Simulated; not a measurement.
# I(V) of Ag(111) / 4.0 Å vacuum / Pt(111)

How does Ag(111) / 4.0 Å vacuum / Pt(111) conduct as the bias rises, and where does the voltage fall?

Program: an electronic-structure code. Level of theory: plane-wave DFT, PBE, PAW files; density and current solved under bias between two reservoirs (Landauer), atoms on ideal sites. Results are calculated unless marked as measured.

The cell holds 23 atoms: 11 Ag and 12 Pt. Cell: a = 2.889 Å, b = 2.889 Å, c = 64.535 Å, α = 90.0°, β = 90.0°, γ = 120.0°. It derives from Ag and Pt. Regions: left lead, 11 atoms (11 Ag); right lead, 12 atoms (12 Pt). Vacuum lies along c.

```yaml
conductance_at_0_v: 2.8e14 S/m²
current_density_at_minus_0p6_v: -1.76e14 A/m²
current_density_at_minus_0p3_v: -8.85e13 A/m²
current_density_at_0p3_v: 7.93e13 A/m²
current_density_at_0p6_v: 1.49e14 A/m²
voltage_drop_at_0p6_v: 0.531 V
```

The junction passes 1.5e14 A/m² at 0.6 V and has a conductance of 2.8e14 S/m² at 0 V. With 0.26 G0 per surface cell the junction lies between tunnelling and contact. 88.6 % of the bias falls between the cuts in the two leads at 0.6 V, the rest at the reservoirs. From 0.3 to 0.6 V in size, I/V changes by a factor of 0.94 on the positive branch (near linear) and 1.00 on the negative one (near linear). At ±0.6 V the current is 1.2 times larger when the upper lead has the higher Fermi level, and the half mesh gives the same sense (1.2). The leads' potential fails to repeat by up to 54 meV, more than the few hundredths of an eV wanted. On every other k-point the current differs by up to 6.2 % (at -0.3 V), a sign, though no proof, that the mesh serves. Spin-orbit coupling is left out, which matters for Pt. Pt(111) is stretched by 4.2 % in plane to fit Ag(111), at its own atomic volume.

**Question.** Which input and command would start the first run of this session?

One input that does so (others would too):

File input.yaml:

```yaml
crystal:
  lattice:
    - [2.8893797293, 0.0, 0.0]
    - [-1.4446898646, 2.5022762467, 0.0]
    - [0.0, 0.0, 64.5346307183]
  atoms:
    - { symbol: Ag, position: [0.0, 0.0, 0.1084688937] }
    - { symbol: Ag, position: [0.3333333333, 0.6666666667, 0.1450255245] }
    - { symbol: Ag, position: [0.6666666667, 0.3333333333, 0.1815821553] }
    - { symbol: Ag, position: [0.0, 0.0, 0.2181387862] }
    - { symbol: Ag, position: [0.3333333333, 0.6666666667, 0.254695417] }
    - { symbol: Ag, position: [0.6666666667, 0.3333333333, 0.2912520478] }
    - { symbol: Ag, position: [0.0, 0.0, 0.3278086786] }
    - { symbol: Ag, position: [0.3333333333, 0.6666666667, 0.3643653094] }
    - { symbol: Ag, position: [0.6666666667, 0.3333333333, 0.4009219402] }
    - { symbol: Ag, position: [0.0, 0.0, 0.437478571] }
    - { symbol: Ag, position: [0.3333333333, 0.6666666667, 0.4740352019] }
    - { symbol: Pt, position: [0.0, 0.0, 0.5360174268] }
    - { symbol: Pt, position: [0.3333333333, 0.6666666667, 0.5683368522] }
    - { symbol: Pt, position: [0.6666666667, 0.3333333333, 0.6006562776] }
    - { symbol: Pt, position: [0.0, 0.0, 0.6329757031] }
    - { symbol: Pt, position: [0.3333333333, 0.6666666667, 0.6652951285] }
    - { symbol: Pt, position: [0.6666666667, 0.3333333333, 0.6976145539] }
    - { symbol: Pt, position: [0.0, 0.0, 0.7299339793] }
    - { symbol: Pt, position: [0.3333333333, 0.6666666667, 0.7622534047] }
    - { symbol: Pt, position: [0.6666666667, 0.3333333333, 0.7945728301] }
    - { symbol: Pt, position: [0.0, 0.0, 0.8268922555] }
    - { symbol: Pt, position: [0.3333333333, 0.6666666667, 0.8592116809] }
    - { symbol: Pt, position: [0.6666666667, 0.3333333333, 0.8915311063] }
kpoints:
  mp_grid: { grid: [8, 8, 1] }
hamiltonian:
  xc: pbe
scf:
  occupations: { method: fermi_dirac, width: 0.1 }
  max_iter: 80
output:
  current_voltage:
    leads: [[4, 5], [16, 17]]
    bias: [0.3, -0.3, 0.6, -0.6]
    kmesh: [16, 16]
    de: 0.036
    electrode_ends: [10, 11]
  write_potential: true
  write_density: true
  volumetric_format: npy
  elf: true
```

Launch:

```sh
> dft run input.yaml --threads 4 --pin off --max-ram 15360MiB --backend cpu --events-out ev --progress --plain --runs-dir out
```

Measured cost of a run of the study that this comes from (SCF and current under bias, PBE, Ag11Pt12, 23 atoms, k-mesh 8×8×1, cutoff 420 eV): 10 min on 4 threads of Arm Neoverse V2, shared host.

[Logs are printed without paths, hosts, clocks, repeated set-up lines and the standing remarks that a program may print on its own settings, such as how far it seeks lower states.]

[Hosts, paths, dates, database ids (printed as entryN), source tags and the programs' standing remarks are cut or masked in the printed files.]
